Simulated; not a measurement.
# Lattice dynamics of LiCl (model cell, started as NiAs type)

Aim: the vibrations of LiCl (model cell, started as NiAs type), their spectra, and whether the structure is stable.

Main program and level: unnamed code; DFT PBEsol, scalar-relativistic, plane waves, PAW.

The structure was built from a prototype and need not be the compound's stable phase.

### Step 1. The structure

The structure is hexagonal, space group P6_3/mmc (No. 194). The conventional cell has a = 3.525 Å, b = 3.525 Å, c = 5.641 Å, α = 90.00°, β = 90.00°, γ = 120.00°. Nearest to Li lie 6 Cl at 2.48 Å. Cl has 6 Li at 2.48 Å nearest. Farther neighbours and most contacts between anions are not listed.

### Step 2. Bringing the structure to rest

The cell and atoms are relaxed, since residual forces and stress would shift the frequencies.

The input, input.yaml:

```yaml
crystal:
  lattice:
    - [3.52549, 0.0, 0.0]
    - [-1.76275, 3.05317, 0.0]
    - [0.0, 0.0, 5.64079]
  atoms:
    - { symbol: Li, position: [0.0, 0.0, 0.0] }
    - { symbol: Li, position: [0.0, 0.0, 0.5] }
    - { symbol: Cl, position: [0.333333, 0.666667, 0.25] }
    - { symbol: Cl, position: [0.666667, 0.333333, 0.75] }
kpoints:
  mp_grid: { grid: [6, 6, 4] }
hamiltonian:
  xc: pbesol
scf:
  occupations: { method: gaussian, width: 0.02 }
output:
  forces: true
  stress: true
  eigenvalues: true
relax:
  adjacent_minimum: "off"
  f_tol: 0.005
  max_steps: 80
  cell: { stress_tol: 0.05 }
```

Started as:

```bash
$ dft run input.yaml --threads 4 --pin off --max-ram 7168MiB --backend cpu --events-out ev --progress --plain --runs-dir out
```

Numbers of over 12 decimals in the logs are rounded to 6 here.

What it wrote:

```text
Warning: the atoms were moved onto the symmetric positions of the space group found under crystal.symmetry.tolerance 1.0e-5 (fractional; no operation is sought that the atoms, as they stand in a round, miss by more than twice it, and no atom is moved by as much as it), and the run uses the moved positions. Before a round's move an operation carried an atom to 3.53e-6 Å from where it should land, the largest such dist [...]
Engine: dft, x86_64-unknown-linux-gnu
Pseudopotentials: kind: paw
Pseudopotential: Li, paw, valence charge 3, recommended cutoff 420 eV (normal), Li.paw
Pseudopotential: Cl, paw, valence charge 7, recommended cutoff 420 eV (normal), Cl.paw
Functional definition: PBEsol
  exchange = pbesol_x
  correlation = pbesol_c
Crystal: 4 atoms, lattice volume = 60.717 Å³
Basis set: ecut = 420 eV, 1165 PW (Γ), exchange–correlation on 48×48×80 points (8 copies of the dense FFT grid, shifted against one another)
Bands: 14, of which v1, the nominal top of the filled ones, is band 10 counted from 1 (9 counted from 0)
Symmetry: 24 space group operations
Space group: P63/mmc (ITA 194), of the structure as read, at distance tolerance 3.9e-5 Å
k-points: 21 of 144
Non-local potential: Li, projectors of the file, l = 0: 3, l = 1: 2, l = 2: 1
Non-local potential: Cl, projectors of the file, l = 0: 2, l = 1: 2, l = 2: 2
PAW form: soft (Blöchl's): semilocal exchange-correlation on the pseudo side does not see the compensation charge
PAW frozen core: Cl, regenerated for the run's functional, and the local potential with it (the file was generated under x = pbe(κ = 0.804, μ = 0.219515), c = pbe(β = 0.066725))
PAW one-centre angular grid: Li, 110 points (default); XC on 64 Gauss nodes
PAW one-centre angular grid: Cl, 110 points (default); XC on 64 Gauss nodes
Initial density: superposition of atomic densities (neutral atoms: chi_scale 0, normalization atom), corrected by the library's trained network
Initial wavefunctions: pseudopotential atomic-orbital guess
Functional: x = pbesol(κ = 0.804, μ = 0.123457), c = pbesol(β = 0.046)
SCF iter   1: F=—  HF=-2534.852471 eV  |F-HF|=—  |Δ(HF+E_count)|=         —  Δρ=4.04e-3  dr2=1.24e-2  ethr=1.77e-3  ⟨swp⟩=6.3  Hψ=1528  notcnv=0
preconditioner: auto → none  [insulator: Δε(μ)=6.257 eV  Ē_g=13.199 eV  σ=0.020 eV  W_gap=1.00  n_scr=10 (ndim 8)  ℏωp=19.1 eV  f_vac=0.000  D(μ)=0.00/eV (n_scr^D=0)  ε∞_Penn≈3.1]
SCF iter   2: F=—  HF=-2534.846231 eV  |F-HF|=—  |Δ(HF+E_count)|=   6.24e-3  Δρ=1.22e-3  dr2=4.55e-4  ethr=6.20e-5  ⟨swp⟩=2.4  Hψ=675  notcnv=0
SCF iter   3: F=—  HF=-2534.846054 eV  |F-HF|=—  |Δ(HF+E_count)|=   1.77e-4  Δρ=4.02e-4  dr2=4.70e-5  ethr=2.28e-6  ⟨swp⟩=2.0  Hψ=399  notcnv=0
SCF iter   4: F=—  HF=-2534.846059 eV  |F-HF|=—  |Δ(HF+E_count)|=   4.57e-6  Δρ=3.89e-5  dr2=6.36e-7  ethr=2.35e-7  ⟨swp⟩=2.0  Hψ=336  notcnv=0
iter 5 did not close the SCF: its close was put off for the readings that it lacked (scf_convergence_deferred on its scf_iter line)
SCF iter   5: F=-2534.846059 eV  HF=-2534.846059 eV  |F-HF|=4.69e-9  |Δ(HF+E_count)|=   3.52e-7  Δρ=5.99e-6  dr2=1.12e-8  ethr=3.18e-9  ⟨swp⟩=2.3  Hψ=458  notcnv=0
SCF iter   6: F=-2534.846059 eV  HF=-2534.846059 eV  |F-HF|=1.52e-10  |Δ(HF+E_count)|=  6.04e-10  Δρ=5.69e-7  dr2=2.42e-10  ethr=5.61e-11  ⟨swp⟩=1.9  Hψ=939  notcnv=0
SCF 1 converged in 6 iterations: F = -2534.846059 eV  dr2 = 2.42e-10
  greatest PAW one-centre occupation: 1.000 electrons in one spin orbital (limit 2), on the Li atom at site 1 (counted from 0), in its partial waves of l = 0
relax step   1: F+E_penalty+E_count = -2534.84605894 eV  Δ(F+E_penalty+E_count) = +0.000e0 eV  max|allowed force component| = 3.585e-17 eV/Å  Δτ_max = 0.0000 Å  P = +2.650 GPa  Ω = 60.717 Å³  (6 SCF iters, dr2 threshold 1.00e-7 eV, accepted)
Crystal: 4 atoms, lattice volume = 63.006 Å³
Basis set: ecut = 420 eV, 1237 PW (Γ), exchange–correlation on 48×48×80 points (8 copies of the dense FFT grid, shifted against one another)
Initial density: handed on by an earlier stage of this run
Initial wavefunctions: those handed on with the density
iter 1 solved again at ethr=8.87e-6 eV; its pass at ethr=3.10e-3 eV (dr2=1.77e-3 eV) is discarded
SCF iter   1: F=—  HF=-2534.897639 eV  |F-HF|=—  |Δ(HF+E_count)|=         —  Δρ=1.89e-3  dr2=1.91e-3  ethr=8.87e-6  ⟨swp⟩=2.0  Hψ=2116  notcnv=0
preconditioner: auto → none  [insulator: Δε(μ)=6.506 eV  Ē_g=13.114 eV  σ=0.020 eV  W_gap=1.00  n_scr=10 (ndim 8)  ℏωp=18.7 eV  f_vac=0.000  D(μ)=0.00/eV (n_scr^D=0)  ε∞_Penn≈3.0]
SCF iter   2: F=—  HF=-2534.897310 eV  |F-HF|=—  |Δ(HF+E_count)|=   3.28e-4  Δρ=8.49e-4  dr2=3.28e-4  ethr=8.87e-6  ⟨swp⟩=2.6  Hψ=473  notcnv=0
SCF iter   3: F=—  HF=-2534.897316 eV  |F-HF|=—  |Δ(HF+E_count)|=   5.43e-6  Δρ=1.53e-4  dr2=1.23e-5  ethr=1.64e-6  ⟨swp⟩=2.1  Hψ=507  notcnv=0
SCF iter   4: F=—  HF=-2534.897316 eV  |F-HF|=—  |Δ(HF+E_count)|=   5.65e-7  Δρ=4.07e-5  dr2=4.02e-7  ethr=6.13e-8  ⟨swp⟩=2.0  Hψ=426  notcnv=0
SCF iter   5: F=-2534.897317 eV  HF=-2534.897317 eV  |F-HF|=2.43e-9  |Δ(HF+E_count)|=   5.91e-7  Δρ=2.71e-6  dr2=2.10e-9  ethr=2.00e-9  ⟨swp⟩=5.0  Hψ=1380  notcnv=0
SCF 2 converged in 5 iterations: F = -2534.897317 eV  dr2 = 2.10e-9
relax step   2: F+E_penalty+E_count = -2534.89731678 eV  Δ(F+E_penalty+E_count) = -5.126e-2 eV  max|allowed force component| = 2.313e-17 eV/Å  Δτ_max = 0.0000 Å  P = +1.078 GPa  Ω = 63.006 Å³  energy of the carried Pulay correction = -4.738e-5 eV  (5 SCF iters, dr2 threshold 4.00e-7 eV, accepted)
Crystal: 4 atoms, lattice volume = 64.761 Å³
Basis set: ecut = 420 eV, 1285 PW (Γ), exchange–correlation on 48×48×80 points (8 copies of the dense FFT grid, shifted against one another)
iter 1 solved again at ethr=2.56e-6 eV; its pass at ethr=3.10e-3 eV (dr2=5.13e-4 eV) is discarded
SCF iter   1: F=—  HF=-2534.903476 eV  |F-HF|=—  |Δ(HF+E_count)|=         —  Δρ=7.03e-4  dr2=5.01e-4  ethr=2.56e-6  ⟨swp⟩=1.7  Hψ=1890  notcnv=0
preconditioner: auto → none  [insulator: Δε(μ)=6.338 eV  Ē_g=12.999 eV  σ=0.020 eV  W_gap=1.00  n_scr=10 (ndim 8)  ℏωp=18.5 eV  f_vac=0.000  D(μ)=0.00/eV (n_scr^D=0)  ε∞_Penn≈3.0]
SCF iter   2: F=—  HF=-2534.903282 eV  |F-HF|=—  |Δ(HF+E_count)|=   1.94e-4  Δρ=3.17e-4  dr2=8.68e-5  ethr=2.50e-6  ⟨swp⟩=2.0  Hψ=427  notcnv=0
SCF iter   3: F=—  HF=-2534.903251 eV  |F-HF|=—  |Δ(HF+E_count)|=   3.09e-5  Δρ=6.92e-5  dr2=3.79e-6  ethr=4.34e-7  ⟨swp⟩=2.1  Hψ=505  notcnv=0
SCF iter   4: F=-2534.903250 eV  HF=-2534.903250 eV  |F-HF|=4.93e-8  |Δ(HF+E_count)|=   1.06e-6  Δρ=1.63e-5  dr2=8.72e-8  ethr=2.00e-9  ⟨swp⟩=6.0  Hψ=1385  notcnv=0
SCF 3 converged in 4 iterations: F = -2534.903250 eV  dr2 = 8.72e-8
relax step   3: F+E_penalty+E_count = -2534.90325046 eV  Δ(F+E_penalty+E_count) = -5.934e-3 eV  max|allowed force component| = 5.898e-17 eV/Å  Δτ_max = 0.0000 Å  P = +0.042 GPa  Ω = 64.761 Å³  energy of the carried Pulay correction = -8.217e-5 eV  (4 SCF iters, dr2 threshold 4.00e-7 eV, accepted)
[...]
relax step   4: F+E_penalty+E_count = -2534.90330215 eV  Δ(F+E_penalty+E_count) = -5.169e-5 eV  max|allowed force component| = 1.735e-17 eV/Å  Δτ_max = 0.0000 Å  P = +0.002 GPa  Ω = 64.839 Å³  energy of the carried Pulay correction = -8.370e-5 eV  (3 SCF iters, dr2 threshold 4.86e-8 eV, accepted)
Initial wavefunctions: pseudopotential atomic-orbital guess (no wavefunctions were taken with the density)
iter 1 solved again at ethr=2.55e-7 eV; its pass at ethr=3.10e-3 eV (dr2=5.09e-5 eV) is discarded
SCF iter   1: F=—  HF=-2534.903313 eV  |F-HF|=—  |Δ(HF+E_count)|=         —  Δρ=1.62e-4  dr2=4.31e-7  ethr=2.55e-7  ⟨swp⟩=3.2  Hψ=2295  notcnv=0
preconditioner: auto → none  [insulator: Δε(μ)=6.312 eV  Ē_g=12.985 eV  σ=0.020 eV  W_gap=1.00  n_scr=10 (ndim 8)  ℏωp=18.4 eV  f_vac=0.000  D(μ)=0.00/eV (n_scr^D=0)  ε∞_Penn≈3.0]
SCF iter   2: F=—  HF=-2534.903390 eV  |F-HF|=—  |Δ(HF+E_count)|=   7.67e-5  Δρ=8.09e-5  dr2=1.07e-7  ethr=2.15e-9  ⟨swp⟩=2.0  Hψ=481  notcnv=0
SCF iter   3: F=—  HF=-2534.903415 eV  |F-HF|=—  |Δ(HF+E_count)|=   2.56e-5  Δρ=9.87e-7  dr2=3.43e-10  ethr=5.34e-10  ⟨swp⟩=2.0  Hψ=504  notcnv=0
SCF iter   4: F=-2534.903415 eV  HF=-2534.903415 eV  |F-HF|=6.82e-12  |Δ(HF+E_count)|=   1.72e-9  Δρ=1.63e-7  dr2=1.81e-11  ethr=1.00e-12  ⟨swp⟩=4.2  Hψ=984  notcnv=0
SCF 5 converged in 4 iterations: F = -2534.903415 eV  dr2 = 1.81e-11
  greatest PAW one-centre occupation: 0.999 electrons in one spin orbital (limit 2), on the Li atom at site 1 (counted from 0), in its partial waves of l = 0
relax step   5: F+E_penalty+E_count = -2534.90341530 eV  Δ(F+E_penalty+E_count) = -1.131e-4 eV  max|allowed force component| = 3.585e-17 eV/Å  Δτ_max = 0.0000 Å  P = +0.004 GPa  Ω = 64.839 Å³  stress off target by 1.16e-2 GPa  SCF on the basis re-selected at this cell (its energy is not comparable with the rows above)  (4 SCF iters)
basis re-selected at this cell: Δ(F+E_penalty+E_count) = -1.131e-4 eV, ΔP = +0.002 GPa vs the last step (what re-selecting the basis moved, of the pressure what is left beyond the Pulay correction that the steps carried, after the strain that the cell walked since its last selection, with what the two solves' SCF thresholds leave and, on support functions, any second-order correction that the steps lacked; it is no m [...]
SCF converged after 4 iterations
Free energy (F): -2534.903415 eV
Harris-Foulkes:  -2534.903415 eV  (|F-HF|=6.82e-12)
Internal energy: -2534.903415 eV  (E = F + TS)
E sigma→0 (E₀):  -2534.903415 eV
Fermi energy:    5.209376 eV
--- Per-component energies (eV) ---
  E_band       = -199.443251
  E_kinetic    = 367.098890
  E_local      = -633.534173  (includes V_loc(G=0)·N_el)
  E_nonlocal   = -8.343492
  E_hartree    = 182.899511
  E_xc         = -234.542614
  E_vxc        = -272.145482  (∫ρ·V_xc dr)
  E_paw        = -1323.044079  (= ΣΔE_a)
  E_vpaw       = -18.318163  (= ΣTr[D̂ρ^β])
  E_aug_tail   = 0.000220  (compensation charges beyond the density's cutoff)
  E_ewald      = -885.594542
  E_core_change = 0.156864  (= ΣΔE_core)
  E_smearing   = -0.000000  (= −TS)
  E_closure    = -0.000000  (closes the sum)
  Σ components = -2534.903415   (vs F -2534.903415, Δ=0.00e0)
--- Forces (eV/Å), atoms counted from 1 ---
  atom   1  Li     0.00000000     0.00000000    -0.00000000
  atom   2  Li     0.00000000     0.00000000     0.00000000
  atom   3  Cl     0.00000000     0.00000000     0.00000000
  atom   4  Cl    -0.00000000     0.00000000    -0.00000000
  max |Σ_I F_I| component: 4.63e-18 eV/Å
--- Stress (GPa, compression-positive) ---
        0.000549      -0.000000      -0.000000
        0.000000       0.000549       0.000000
       -0.000000       0.000000       0.011621
  P = ⅓ Tr σ = 0.0042 GPa (0.042 kbar)
--- Band table (eV; the first three rows and the last of 21) ---
  k-point 0: bands = [... 6 lower, 1.8307, 1.8613, 2.0533, 2.0533, 8.3654, 8.6523, 12.1969, 12.1969]
  k-point 1: bands = [... 6 lower, 1.8641, 1.8641, 2.0218, 2.0218, 8.8364, 8.8371, 12.1659, 12.1659]
  k-point 2: bands = [... 6 lower, 1.9439, 1.9439, 1.9439, 1.9439, 9.1655, 9.1655, 12.3815, 12.3815]
  k-point 20: bands = [... 6 lower, -0.1222, -0.1222, 1.5051, 1.5051, 9.5073, 9.5073, 12.3086, 12.3086]
--- Relaxed structure (4 steps of the walk, 4 accepted, 1 SCFs on fresh bases) ---
  F+E_penalty+E_count = -2534.90341530 eV   max|allowed force component| = 3.585e-17 eV/Å   (the final SCF, on the basis selected at the relaxed cell)
  cell:  # Å, volume = 64.8386 Å³
    - [3.540200, 2.89879349300703e-6, 0]
    - [-1.770103, 3.065902, 0]
    - [0, 0, 5.973752]
  atoms:
    - { symbol: Li, position: [0, 0, 0] }
    - { symbol: Li, position: [0, 0, 0.5] }
    - { symbol: Cl, position: [0.333333, 0.666667, 0.25] }
    - { symbol: Cl, position: [0.666667, 0.333333, 0.75] }
```

Elapsed: 3.2 s, on 4 threads of Intel Xeon Platinum 8488C (Sapphire Rapids), shared host; peak memory 0.4 GiB.

Step by step:

```csv
step,energy less that of the first step (eV),largest force component (eV/Å),pressure (GPa),volume (Å³)
1,0.0000,0.0000,2.65,60.72
2,-0.0513,0.0000,1.08,63.01
3,-0.0572,0.0000,0.04,64.76
4,-0.0572,0.0000,0.00,64.84
5*,-0.0574,0.0000,0.00,64.84
```

Relaxation steps marked * repeat the geometry before them on a plane-wave basis chosen anew for their cell, so energy and pressure can jump there.

The run keeps the 24 symmetry operations that it works with, so distortions that break them were not tested.

```csv
"conventional cell, symmetrised",before,after,change
a (Å),3.525,3.540,+0.4 %
b (Å),3.525,3.540,+0.4 %
c (Å),5.641,5.974,+5.9 %
volume (Å³/atom),15.18,16.21,+6.8 %
```

The relaxed structure:

```xyz
4
Lattice="3.5402 0.0000 0.0000 -1.7701 3.0659 0.0000 0.0000 0.0000 5.9738" Properties=species:S:1:pos:R:3 pbc="T T T"
Li    0.0000    0.0000    0.0000
Li    0.0000    0.0000    2.9869
Cl    0.0000    2.0439    1.4934
Cl    1.7701    1.0220    4.4803
```

A gap read on the k-mesh alone can miss the band edges.

This step gave:

```yaml
pressure: 0.004240 GPa
gap_on_the_k_mesh: 6.312 eV
volume_per_atom: 16.21 Å³
direct_gap_on_mesh: 6.312 eV
```

In this step the volume went from 15.18 to 16.21 Å³/atom.

### Step 3. Tight relaxation

Phonons need a cell at rest on their own settings, so the relaxation is repeated with tight tolerances on forces and stress, using the mesh and the filling of the phonon run that follows.

The input, input.yaml:

```yaml
crystal:
  lattice:
    - [3.5402001955, 2.8988e-06, 0.0]
    - [-1.7701026082, 3.0659018544, 0.0]
    - [0.0, 0.0, 5.9737520735]
  atoms:
    - { symbol: Li, position: [0.0, 0.0, 0.0] }
    - { symbol: Li, position: [0.0, 0.0, 0.5] }
    - { symbol: Cl, position: [0.3333333333, 0.6666666667, 0.25] }
    - { symbol: Cl, position: [0.6666666667, 0.3333333333, 0.75] }
kpoints:
  mp_grid: { grid: [6, 6, 4] }
hamiltonian:
  xc: pbesol
scf:
  occupations: { method: fixed }
output:
  forces: true
  stress: true
  eigenvalues: true
relax:
  adjacent_minimum: "off"
  f_tol: 0.001
  max_steps: 60
  cell: { stress_tol: 0.01 }
```

What it wrote:

```text
[...]
Crystal: 4 atoms, lattice volume = 64.839 Å³
Basis set: ecut = 420 eV, 1285 PW (Γ), exchange–correlation on 48×48×80 points (8 copies of the dense FFT grid, shifted against one another)
Bands: 14, of which v1, the nominal top of the filled ones, is band 10 counted from 1 (9 counted from 0)
Symmetry: 24 space group operations
[...]
k-points: 21 of 144
[...]
--- Relaxed structure (2 steps of the walk, 2 accepted, 1 SCFs on fresh bases) ---
[...]
cell:  # Å, volume = 64.8433 Å³
    - [3.540046, 2.8986823287741514e-6, 0.0]
    - [-1.770025, 3.065768, 0.0]
    - [0.0, 0.0, 5.974709]
  atoms:
    - { symbol: Li, position: [0, 0, 0] }
    - { symbol: Li, position: [0, 0, 0.500000] }
    - { symbol: Cl, position: [0.333333, 0.666667, 0.250000] }
    - { symbol: Cl, position: [0.666667, 0.333333, 0.750000] }
[key lines of the parts left out:]
SCF converged after 4 iterations
Free energy (F): -2534.903416 eV
Fermi energy:    2.053221 eV
P = ⅓ Tr σ = 0.0019 GPa (0.019 kbar)
```

The job ended after 1.9 s (4 threads; peak memory 0.4 GiB; 3.2 s of CPU time).

Little changed from the start: no atom moved by 0.005 Å and no cell edge by 0.1 %.

This step gave:

```
pressure           : 0.001870 GPa
gap on the k-mesh  : 6.311 eV
direct gap on mesh : 6.311 eV
```

The forces vanish by symmetry and the pressure is 0.002 GPa, within the tolerances set. The cell now holds 16.21 Å³/atom.

(Continued in part 2 of 2.)

[Logs are printed without paths, hosts, clocks, repeated set-up lines and the standing remarks that a program may print on its own settings, such as how far it seeks lower states.]

[Hosts, paths, dates, database ids (printed as entryN), source tags and the programs' standing remarks are cut or masked in the printed files.]
